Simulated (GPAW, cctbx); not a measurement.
# Bonding in Cu3Pd as X-rays see it

Question: by how much does bonding change the X-ray structure factors of Cu3Pd, and what does a routine refinement make of it?

The structure was built from the Cu3Au structure type, with a starting volume within about 10 % of a database entry's, and then relaxed; it need not be the stable form. All numbers below are calculated.

### 1. Relax the structure

The density hangs on the geometry, so cell and atoms are relaxed first, with the symmetry held. The cutoff is set higher than for the density because stress converges slowly with plane waves.

Settings: GPAW 26.7.0, PBE, 570 eV, 5×5×5 k-points, Fermi–Dirac width 0.1 eV, BFGS to 0.03 eV/Å.

```text
cell
1.0
     3.613781601    0.000000000    0.000000000
     0.000000000    3.613781601    0.000000000
     0.000000000    0.000000000    3.613781601
Pd Cu
1 3
Direct
0.000000000 0.000000000 0.000000000
0.000000000 0.500000000 0.500000000
0.500000000 0.000000000 0.500000000
0.500000000 0.500000000 0.000000000
```

```console
$ OMP_NUM_THREADS=1 mpirun -n 4 gpaw python run.py > gpaw.log
```

```text
BFGS:    0      -15.109124        1.304689
BFGS:    1      -15.176215        1.090875
BFGS:    2      -15.345251        0.121993
BFGS:    3      -15.347831        0.015457
cell  3.7292 3.7292 3.7292  90.00 90.00 90.00
volume 51.860 A^3, largest force 0.000 eV/A, largest stress 0.19 GPa
```

After 3 steps the volume has changed by +9.9 % and the energy by -0.239 eV; the largest stress left is 0.19 GPa. It took 31 s on 4 cores of Arm Neoverse N1 (shared host), peak memory 0.72 GiB.

Relaxed structure: Pm-3m (no. 221), a = 3.7292 Å, b = 3.7292 Å, c = 3.7292 Å, α = 90.00°, β = 90.00°, γ = 90.00°.

```
atom  mult.  x    y    z
 Pd1      1  0    0    0
 Cu1      3  0  1/2  1/2
```

### 2. The all-electron density

X-rays see the whole electron density, so the PAW density is rebuilt with its core regions. Subtracting spherical free atoms from the same code cancels the cores and leaves the deformation density Δρ, the part due to bonding.

Settings: PBE, 450 eV, 6×6×6 k-points, Fermi–Dirac width 0.1 eV; primitive cell of 4 atoms.

```console
$ OMP_NUM_THREADS=1 mpirun -n 4 gpaw python run.py > gpaw.log
```

```text
|iter:   1|       0s |  -19.115502 | +0.13 |       |
|iter:   2|       1s |  -17.728976 | -1.83 | -0.92 |
|iter:   3|       1s |  -15.659551 | -0.90 | -1.00 |
...
|iter:   7|       3s |  -15.170148c| -5.13 | -3.17 |
|iter:   8|       4s |  -15.170169c| -5.95 | -3.57 |
|iter:   9|       5s |  -15.170164c| -7.45c| -4.11c|
```

```text
grid (40, 40, 40)  electrons 133.000  moved by bonding 1.086 e
deformation density beyond 0.5 A of the nuclei: max 0.049, min -0.225 e/A^3
atom        x       y       z   Voronoi charge  moment
Pd1    0.0000  0.0000  0.0000      0.194       0.00
Cu2    0.0000  0.5000  0.5000     -0.065       0.00
Cu3    0.5000  0.0000  0.5000     -0.065       0.00
Cu4    0.5000  0.5000  0.0000     -0.065       0.00
mean inner potential of superposed free atoms 22.783 V
total magnetic moment 0.000 muB
```

Deformation density in a plane through the shortest contact of the Pd atom at the origin, in 0.01 e/Å³ (clipped at ±99); x from -1.6 to 4.2 Å, y from 2.4 down to -2.4 Å:

```text
 -1   4  -2  -8   .   .  -4   4   2 -11   .   . -10  -8   4   3
  2   4   1  -4  -9  -5   0   3   3  -4 -12 -18 -10  -2   3   3
  3   3   3   3   3   3   3   3   3   2   0  -1   1   3   3   3
  3   3   3   3   3   3   3   3   3   4   4   4   4   4   3   3
  3   3   0  -6 -11  -8  -1   3   3   2  -1  -3  -1   2   4   3
  3   4  -6 -12   . -10  -9   2   3  -2  -6   .  -6   0   4   1
  3   4 -10   .   .   . -14   2   4  -6   .   .   .  -3   4  -1
  3   4  -6 -12   . -10  -9   2   3  -2  -6   .  -6   0   4   1
  3   3   0  -6 -11  -8  -1   3   3   2  -1  -3  -1   2   4   3
  3   3   3   3   3   3   3   3   3   4   4   4   4   4   3   3
  3   3   3   3   3   3   3   3   3   2   0  -1   1   3   3   3
  2   4   1  -4  -9  -5   0   3   3  -4 -12 -18 -10  -2   3   3
 -1   4  -2  -8   .   .  -4   4   2 -11   .   . -10  -8   4   3
```

Atoms in or within 0.15 Å of the plane: Pd (0.0, 0.0), Cu (2.6, 0.0) Å. Dots mark points within about 0.45 Å of a nucleus; large values next to them are atomic features.

Cu gains most (-0.07 e) and Pd loses most (+0.19 e), which isn't the order of electronegativity: valence and coordination count too, and Voronoi cells cut space at the midplane whatever the atoms' sizes. Along the shortest contact from the Pd atom at the map's origin, Pd–Cu at 2.64 Å, Δρ is +0.04 e/Å³ at the midpoint: little piles up between the atoms. At the midpoints of other shortest contacts it is +0.03 (Cu–Cu, 2.64 Å) e/Å³. Point values carry grid noise of about 0.01 e/Å³. The run needed 9 iterations, 14 s.

### 3. Structure factors

The Fourier components of Δρ, added to those of the free atoms, give the static X-ray structure factors; the Mott–Bethe relation turns them into the Fourier components V of the potential that fast electrons feel.

```text
static structure factors of the conventional cell: F in electrons, V (Mott-Bethe) in volts
   h  k  l      d  |F| table  |F| free   |F| DFT   change   |V| free  |V| DFT  change %
   0  1  0  3.7292    15.381    15.345    15.220   -0.125     2.034    2.188      7.6
   0  1  1  2.6369    13.992    14.064    13.922   -0.141     1.805    1.891      4.8
   1  1  1  2.1531   102.370   101.844   101.104   -0.740    12.764   13.068      2.4
   0  2  0  1.8646    96.336    95.846    95.237   -0.609    11.417   11.604      1.6
   0  2  1  1.6677    11.661    11.798    11.818    0.019     1.279    1.274     -0.4
   1  2  1  1.5224    11.239    11.360    11.409    0.050     1.155    1.145     -0.9
   0  2  2  1.3185    79.301    79.154    79.095   -0.059     8.273    8.282      0.1
   0  3  0  1.2431    10.442    10.530    10.610    0.080     0.884    0.873     -1.2
   1  2  2  1.2431    10.442    10.530    10.607    0.077     0.884    0.873     -1.2
   0  3  1  1.1793    10.276    10.358    10.438    0.080     0.816    0.807     -1.2
   1  3  1  1.1244    70.864    70.878    70.920    0.043     6.941    6.937     -0.1
   2  2  2  1.0765    68.569    68.613    68.666    0.053     6.595    6.589     -0.1
   0  3  2  1.0343     9.949    10.015    10.071    0.056     0.660    0.655     -0.8
   1  3  2  0.9967     9.880     9.939     9.990    0.051     0.620    0.615     -0.7
```

The largest X-ray change is -0.74 e on 111, 0.7 % of |F|. For electrons V goes as (Z − F)/g², so a change of F counts against Z − F, which is small at low angle and wherever the atoms' terms cancel: |V| of 010 moves by +7.6 % (2.03 to 2.19 V) against -0.8 % in |F|. The tabulated Hartree–Fock atoms differ from the free DFT atoms by up to 0.53 e, so the choice of reference atom matters too.

### 4. Refining ordinary atoms against data with bonding

Routine crystallography fits spherical atoms. To see the bias, intensities are simulated from tabulated atoms plus the DFT change ΔF, so that bonding alone can misfit (1742 reflections of the full sphere, merged to the counts below, to 0.5 Å, 1.5 % proportional noise plus counting noise, assumed isotropic U as listed, Δρ smeared by the mean U) and refined with cctbx over different ranges.

```csv
range,data,R1,GooF,U Pd1 (true 0.0064),U Cu1 (true 0.0076),largest shift (Å),"Δρ max, min (e/Å³)"
all data,68,0.0040,1.11,0.0064,0.0076,0.0000,"0.18, -0.22"
"low resolution, d > 0.84",20,0.0033,1.25,0.0060,0.0072,0.0000,"0.10, -0.11"
"high order, d < 0.75",44,0.0030,0.84,0.0064,0.0075,0.0000,"0.13, -0.13"
"occupancies free, d > 0.7",30,0.0041,1.34,0.0063,0.0075,0.0000,"0.14, -0.25"
```

With all data GooF is 1.11, so at this noise the bonding hardly shows; the top residual peak, near noise level, lies 1.19 Å from Cu and 1.98 Å from Cu. U of Pd1 is off by -6 % at low resolution and by +0 % from high-order data, where mostly the cores scatter (GooF 0.84). Symmetry fixes every coordinate, so the shifts are zero by construction. With Pd1 held at 1 and the scale free, the other occupancies refine to Cu1 0.999(0.002), within three s.u. of full.

### 5. Answer

Bonding moves 1.09 e in the primitive cell of Cu3Pd and changes the structure factors of the conventional cell in the table above by at most 0.74 e (111, 0.7 %), and among reflections above 2 % of the strongest by up to 1.0 % (011). The shortest bond, Pd–Cu, has Δρ = +0.04 e/Å³ at its midpoint. With all data GooF is 1.11, so at this noise the bonding hardly shows. Limits: static density, frozen cores, no spin–orbit coupling.

[Outputs are excerpts: Python notices, other lines and further rows are left out; steps that failed or that the build refused (PBEsol, TPSS) are not shown.]

[Logs are printed without paths, hosts, clocks, repeated set-up lines and the standing remarks that a program may print on its own settings, such as how far it seeks lower states.]
